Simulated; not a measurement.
# Electron–phonon scattering in VSe2 (P-3m1), part 3 of 5

Aim: how strongly do electrons couple to phonons in VSe2 (P-3m1), and what resistivity does that give?

DFT PBEsol, scalar-relativistic, plane waves, PAW; PAW set soft_1.

So far. Step 3 (Relaxing tightly for phonons): The largest force is now 5.5e-4 eV/Å and the largest stress component 0.0037 GPa, small enough for phonons. Step 4 (Phonons: q 2×2×1, k 6×6×3): Among the solved wavevectors the lowest mode, translations apart, is 128 cm⁻¹, so these are real on this k mesh. The relaxed cell has a = 3.274, c = 6.149 Å (conventional setting).

## 5. Resistivity: q 2×2×1, k 6×6×3, scattering 8×8×8

A first run on coarse meshes.

Input file input.yaml:

```yaml
crystal:
  lattice:
    - [3.2741976385, 0.0, 0.0]
    - [-1.6370988193, 2.835538332, 0.0]
    - [0.0, 0.0, 6.1494211305]
  atoms:
    - { symbol: V, position: [0.0, 0.0, 0.0] }
    - { symbol: Se, position: [0.3333333333, 0.6666666667, 0.2554251729] }
    - { symbol: Se, position: [0.6666666667, 0.3333333333, 0.7445748271] }
kpoints:
  mp_grid: { grid: [6, 6, 3] }
hamiltonian:
  xc: pbesol
  pseudopotentials: { kind: paw, paw: { folder: soft_1 }, xc_functional: pbe }
scf:
  occupations: { method: methfessel_paxton, width: 0.2 }
output:
  eigenvalues: true
phonons:
  method: dfpt
  qmesh: [2, 2, 1]
  temperatures: { t_max: 1000, t_step: 50 }
  qpath:
    path:
      - [[0.0, 0.0, 0.0], [0.5, 0.0, 0.0], [0.33333333, 0.33333333, 0.0], [0.0, 0.0, 0.0], [0.0, 0.0, 0.5], [0.5, 0.0, 0.5], [0.33333333, 0.33333333, 0.5], [0.0, 0.0, 0.5]]
      - [[0.5, 0.0, 0.5], [0.5, 0.0, 0.0]]
      - [[0.33333333, 0.33333333, 0.5], [0.33333333, 0.33333333, 0.0]]
    npoints: 10
  electrical_resistivity:
    mesh: [8, 8, 8]
    temperatures: [20.0, 50.0, 77.0, 100.0, 150.0, 200.0, 300.0, 400.0, 600.0, 800.0]
  superconductivity: { mesh: [8, 8, 8], eliashberg_equations: false }
  electron_occupations: "off"
```

Started as:

```bash
dft run input.yaml --threads 4 --pin off --max-ram 12288MiB --backend cpu --events-out ev --progress --plain --runs-dir out
```

Numbers of over 12 decimals in the logs are rounded to 6 here.

The log of the run:

```text
[...]
Crystal: 3 atoms, lattice volume = 57.092 Å³
Basis set: ecut = 420 eV, 1149 PW (Γ), exchange–correlation on 48×48×90 points (8 copies of the dense FFT grid, shifted against one another)
Bands: 27, of which v1, the nominal top of the filled ones, is band 23 counted from 1 (22 counted from 0)
Symmetry: 12 space group operations
k-points: 17 of 108
[...]
SCF iter   1: F=—  HF=-13745.187182 eV  |F-HF|=—  |Δ(HF+E_count)|=         —  Δρ=3.36e-1  dr2=1.39e2  ethr=3.10e-3  ⟨swp⟩=4.6  Hψ=1641  notcnv=0
[...]
SCF iter  15: F=-13735.910510 eV  HF=-13735.910510 eV  |F-HF|=1.82e-12  |Δ(HF+E_count)|=    0.00e0  S|Δr|=    0.00e0  Δρ=3.69e-8  dr2=7.01e-13  ethr=1.00e-12  ⟨swp⟩=5.0  Hψ=1913  notcnv=0
SCF 1 converged in 15 iterations: F = -13735.910510 eV  dr2 = 7.01e-13
[...]
SCF iter   1: F=—  HF=-13745.187182 eV  |F-HF|=—  |Δ(HF+E_count)|=         —  Δρ=3.36e-1  dr2=1.39e2  ethr=3.10e-3  ⟨swp⟩=4.6  Hψ=1641  notcnv=0
[...]
SCF iter  15: F=-13735.910510 eV  HF=-13735.910510 eV  |F-HF|=0.00e0  |Δ(HF+E_count)|=    0.00e0  S|Δr|=    0.00e0  Δρ=3.67e-8  dr2=6.95e-13  ethr=1.00e-12  ⟨swp⟩=2.5  Hψ=941  notcnv=0
SCF 2 converged in 15 iterations: F = -13735.910510 eV  dr2 = 6.95e-13
[...]
SCF converged after 15 iterations
[...]
Free energy (F): -13735.910510 eV
[...]
Internal energy: -13735.899256 eV  (E = F + TS)
E sigma→0 (E₀):  -13735.907697 eV
Entropy (-TS):   -0.011254 eV (-3.751 meV/atom)
Fermi energy:    11.165082 eV
[...]
--- Band table (eV; the first three rows and the last of 17) ---
  k-point 0: bands = [... 19 lower, 10.6128, 10.7912, 11.0722, 11.0722, 12.2253, 12.2253, 14.5006, 14.5006]
  k-point 1: bands = [... 19 lower, 8.8682, 11.0667, 11.0667, 11.5931, 12.0842, 12.0842, 14.7034, 14.7034]
  k-point 2: bands = [... 19 lower, 9.3341, 10.4561, 10.6159, 10.7876, 11.8690, 12.3972, 13.7770, 14.3665]
  k-point 16: bands = [... 19 lower, 7.4416, 8.3668, 8.3668, 11.8876, 11.8876, 12.0359, 13.9658, 13.9658]
[...]
ASR residual: 1.288e-5 → 0.000e0 eV/Å²; symmetrization residual: 2.396e-7 eV/Å²
  ASR residual per site (eV/Å²): 1.20e-5 1.29e-5 1.29e-5
  Γ frequencies (cm⁻¹): 0.00 0.00 0.00 148.08 148.08 212.07 212.07 218.05 370.02
--- Phonons (arbitrary-q DFPT): 2 irreducible q on the 2×2×1 mesh ---
[...]
interpolated dispersion: 93 rows × 9 modes
[...]
--- Electrical resistivity: potentials and phonons of a 2×2×1 supercell ---
  scattering by harmonic phonons alone, with no dipole-dipole term; scattering by other electrons, impurities, surfaces and spin disorder is left out, and so is spin–orbit coupling
  the resistivity is that of a variational response, whose dependence on the energy is improved iteratively
  at the Fermi level of each mesh (of a tensor a third of its trace):
           mesh   spin    states/(eV spin)  plasma energy (eV)         λ      λ_tr    ħω_log (meV)
          8×8×8                     1.1916              3.3941    0.6203    0.8318          20.380
          4×4×4                     2.9034              2.3102    0.5014    0.9671          19.184
  resistivity on the deck's mesh, µΩ·cm:
     T (K)       trace/3  mesh converged            xx            yy            zz    lowest order   relaxation time
     20.00     2.0176e-2              no     1.2809e-2     1.2809e-2     3.4910e-2       4.9773e-2         2.4725e-2
     50.00      2.1714e0              no      1.6632e0      1.6632e0      3.1879e0        3.5480e0          2.1308e0
     77.00      8.6568e0              no      7.0485e0      7.0485e0      1.1873e1        1.1286e1          7.9934e0
    100.00      1.6145e1              no      1.3357e1      1.3357e1      2.1723e1        1.9251e1          1.4578e1
    150.00      3.3844e1              no      2.8060e1      2.8060e1      4.5411e1        3.7495e1          3.0052e1
    200.00      5.1427e1              no      4.2419e1      4.2419e1      6.9443e1        5.5766e1          4.5484e1
    300.00      8.5709e1              no      7.0070e1      7.0070e1      1.1699e2        9.1852e1          7.5752e1
    400.00      1.1923e2              no      9.6783e1      9.6783e1      1.6411e2        1.2748e2          1.0546e2
    600.00      1.8483e2              no      1.4821e2      1.4821e2      2.5807e2        1.9798e2          1.6369e2
    800.00      2.4894e2              no      1.9739e2      1.9739e2      3.5204e2        2.6812e2          2.2055e2
  mean free path at 20 K (of a tensor a third of its trace): 11170 nm by what each carries, 8785 by the Fermi surface alone
  Hall coefficient in a weak field at 20 K (a third of the trace): -1.165e-11 m³/C (how far it moves between the two finest meshes is not known); by each state's relaxation time: -6.559e-11 m³/C; by a constant relaxation time: 1.460e-10 m³/C
[...]
the resistivity times a path that all electrons share, by the Fermi surface of the deck's mesh alone (a third of the trace): 1.637e-15 Ω·m²
  not converged in the mesh (λ; λ_tr; the resistivity at 20 K by 80.73 %; the resistivity at 50 K by 111.86 %; the resistivity at 77 K by 121.96 %; the resistivity at 100 K by 128.14 %; the resistivity at 150 K by 120.37 %; the resistivity at 200 K by 101.28 %; the resistivity at 300 K by 73.91 %; the resistivity at 400 K by 56.50 %; the resistivity at 600 K by 38.79 %; the resistivity at 800 K by 27.67 %): between n [...]
  vibrations of 4 cells: unjudged by the run; compare a larger repeat
  the changes of the potential over all sites missed a rigid shift's by 0.00 % (the site terms' by 0.09 %)
  between the force constants' wavevectors the phonons are obtained by Fourier interpolation alone: phonons.electron_occupations is off
--- Superconductivity: potentials and phonons of a 2×2×1 supercell ---
  pairing by harmonic phonons, in the closed forms alone; spin fluctuations are left out, and so is spin–orbit coupling
           mesh         λ    ħω_log (meV)  μ* declared at (meV)
          8×8×8    0.6203          20.380               22.550
          4×4×4    0.5014          19.184               21.227
  λ by the species' shares of the modes' patterns: V 0.2318, Se 0.3885
  transition temperature on the deck's mesh (K), isotropic and anisotropic, restricted to the Fermi surface (FSR) and over the full bandwidth (FBW), and the last with the density of states resolved in a narrower window:
        μ*   McMillan   Allen–Dynes      iso. FSR      iso. FBW    aniso. FSR    aniso. FBW  narrow window
      0.08      7.218         7.449             -             -             -             -              -
      0.10      5.969         6.143             -             -             -             -              -
      0.12      4.822         4.951             -             -             -             -              -
      0.13      4.291         4.401             -             -             -             -              -
      0.14      3.790         3.883             -             -             -             -              -
      0.16      2.881         2.946             -             -             -             -              -
      0.20      1.457         1.486             -             -             -             -              -
  not judged without the Eliashberg equations: between neighbouring meshes, the two finest first, λ moves by 19.18 %
  vibrations of 4 cells: unjudged by the run; compare a larger repeat
[...]
```

It took 44 s on 4 threads of Arm Neoverse V2, shared host; peak memory 0.56 GiB; 2.6 min of CPU time.

Numbers from this step:

* resistivity at 300 K: 85.71 μΩ cm, mean of the axes
* coupling constant λ: 0.6203
* density of states at the Fermi level: 1.192 states/eV a spin and cell
* log mean phonon energy ħω_log: 20.38 meV
* transport coupling constant λ_tr: 0.9302, 0.9302, 0.635 (xx, yy, zz)
* Drude plasma energy: 3.775, 3.775, 2.46 eV (xx, yy, zz)
* resistivity times mean free path: 12.43, 12.43, 24.24 × 10⁻¹⁶ Ω m² (xx, yy, zz)
* second-moment phonon energy ħω₂: 22.55 meV

Some points of the scattering mesh along the symmetry lines, up to three branches each (those of largest λ), at most 39 rows; the frequencies are those of the scattering step, which can differ from the solved and plainly interpolated ones; single rows converge slowly. Mode couplings:

```
   q1    q2    q3  branch  ħω (meV)     λ_q  half width (meV)
0.375  0.25     0       3     17.42   0.154             0.175
0.375  0.25     0       4        21  0.0366            0.0605
0.375  0.25     0       7     28.92  0.0558             0.175
    0     0  0.25       1      6.16  0.0297           0.00422
    0     0  0.25       2      6.16  0.0297           0.00422
    0     0  0.25       9      46.2  0.0558             0.446
0.375     0   0.5       1     15.94  0.0894            0.0851
0.375     0   0.5       3     16.63  0.0776            0.0804
0.375     0   0.5       6     23.43   0.143             0.293
    0     0   0.5       4     12.98  0.0401            0.0253
    0     0   0.5       5     12.98  0.0401            0.0253
    0     0   0.5       9      46.5  0.0633             0.512
  0.5     0     0       3     17.46  0.0347            0.0396
  0.5     0     0       5     22.36   0.124             0.231
  0.5     0     0       9     36.45  0.0845              0.42
```

By its own test the run is not converged in the mesh. λ = 0.620 and 85.7 μΩ cm at 300 K. The run's own test puts 74 % between its two finest meshes on the component of the resistivity at 300 K that moves most, so it is not converged. By the run's own test λ moves by 19 % between its two finest scattering meshes.

## 6. Coupling and resistivity: q 3×3×1, k 9×9×4, scattering 12×12×8

The next rung changes the q mesh, which sets the reach of the force constants and couplings; the k mesh of the density and its response; the scattering mesh, which samples the Fermi surface.

input.yaml, as its differences from that of step 5:

```diff
@@ -10,3 +10,3 @@
 kpoints:
-  mp_grid: { grid: [6, 6, 3] }
+  mp_grid: { grid: [9, 9, 4] }
 hamiltonian:
@@ -20,3 +20,3 @@
   method: dfpt
-  qmesh: [2, 2, 1]
+  qmesh: [3, 3, 1]
   temperatures: { t_max: 1000, t_step: 50 }
@@ -29,5 +29,4 @@
   electrical_resistivity:
-    mesh: [8, 8, 8]
+    mesh: [12, 12, 8]
     temperatures: [20.0, 50.0, 77.0, 100.0, 150.0, 200.0, 300.0, 400.0, 600.0, 800.0]
-  superconductivity: { mesh: [8, 8, 8], eliashberg_equations: false }
-  electron_occupations: "off"
+  superconductivity: { mesh: [12, 12, 8] }
```

The log of the run:

```text
[...]
Crystal: 3 atoms, lattice volume = 57.092 Å³
Basis set: ecut = 420 eV, 1149 PW (Γ), exchange–correlation on 48×48×90 points (8 copies of the dense FFT grid, shifted against one another)
Bands: 27, of which v1, the nominal top of the filled ones, is band 23 counted from 1 (22 counted from 0)
Symmetry: 12 space group operations
k-points: 43 of 324
[...]
gaps at the Fermi level over the full bandwidth under μ* = 0.1, 3.149 K: 1.216 to 3.278 meV
[...]
not converged in the mesh (λ, the transition temperature): between neighbouring meshes, the two finest first, λ moves by 20.06 % and the anisotropic transition temperature over the full bandwidth at μ* = 0.13 by 14.66 %; converged means that the two finest part by at most 2.00 % and 5.00 %
  vibrations of 9 cells: unjudged by the run; compare a larger repeat
[...]
[key lines of the parts left out:]
SCF converged after 15 iterations
Free energy (F): -13735.900964 eV
Fermi energy:    11.131738 eV
```

Run time: 2.3 min. Hardware: 4 threads; peak memory 0.95 GiB; 8.8 min of CPU time.

This step gave:

| Quantity | Value |
| --- | --- |
| zero point energy | 0.09552 eV/cell |
| highest frequency, solved or plainly interpolated | 372 cm⁻¹ |
| Debye temperature (second moment) | 346 K |
| resistivity at 300 K | 152.5 μΩ cm, mean of the axes |
| coupling constant λ | 1.31 |
| density of states at the Fermi level | 1.256 states/eV a spin and cell |
| log mean phonon energy ħω_log | 9.346 meV |
| transport coupling constant λ_tr | 2.032, 2.032, 1.26 (xx, yy, zz) |
| Drude plasma energy | 4.186, 4.186, 2.341 eV (xx, yy, zz) |
| resistivity times mean free path | 10.62, 10.62, 26.66 × 10⁻¹⁶ Ω m² (xx, yy, zz) |
| second-moment phonon energy ħω₂ | 14.73 meV |

Resistivity, by row:

```
T (K)  ρ_xx (μΩ cm)   ρ_yy   ρ_zz  ρ by Ziman's lowest order, mean  ρ by relaxation times, mean  within 2 % of the coarser mesh
   20         1.054  1.054  1.514                            2.747                        1.261                              no
   50         10.53  10.53  15.46                            18.44                        11.14                              no
   77         21.81  21.81  34.36                            35.61                        23.47                              no
  100         31.89  31.89  52.53                            50.84                        34.86                              no
  150         53.82  53.82  94.23                            84.25                        60.18                              no
  200         75.41  75.41  136.4                            117.6                        85.44                              no
  300         118.2  118.2  221.1                            184.7                        135.8                              no
  400         160.8  160.8  307.3                              253                        186.7                              no
  600         246.5  246.5  487.9                            394.4                          291                              no
  800           334    334  681.2                            544.2                        400.1                              no
```

By its own test the run is not converged in the mesh. λ = 1.31 and 152 μΩ cm at 300 K, against 0.620 and 85.7 in the run with q 2×2×1, k 6×6×3, scattering 8×8×8 (+111.2 % and +77.9 %). N(E_F) moves by +5.4 % and the coupling-weighted phonon energy by -34.7 %; λ goes as N/ω², which would give +146.9 % if the matrix elements stayed. The run's own test puts 140 % between its two finest meshes on the component of the resistivity at 300 K that moves most, more than that change. By the run's own test λ moves by 20 % between its two finest scattering meshes.

[end of part 3 of 5]

[Logs are printed without paths, hosts, clocks, repeated set-up lines and the standing remarks that a program may print on its own settings, such as how far it seeks lower states.]

[Hosts, paths, dates, database ids (printed as entryN), source tags and the programs' standing remarks are cut or masked in the printed files.]
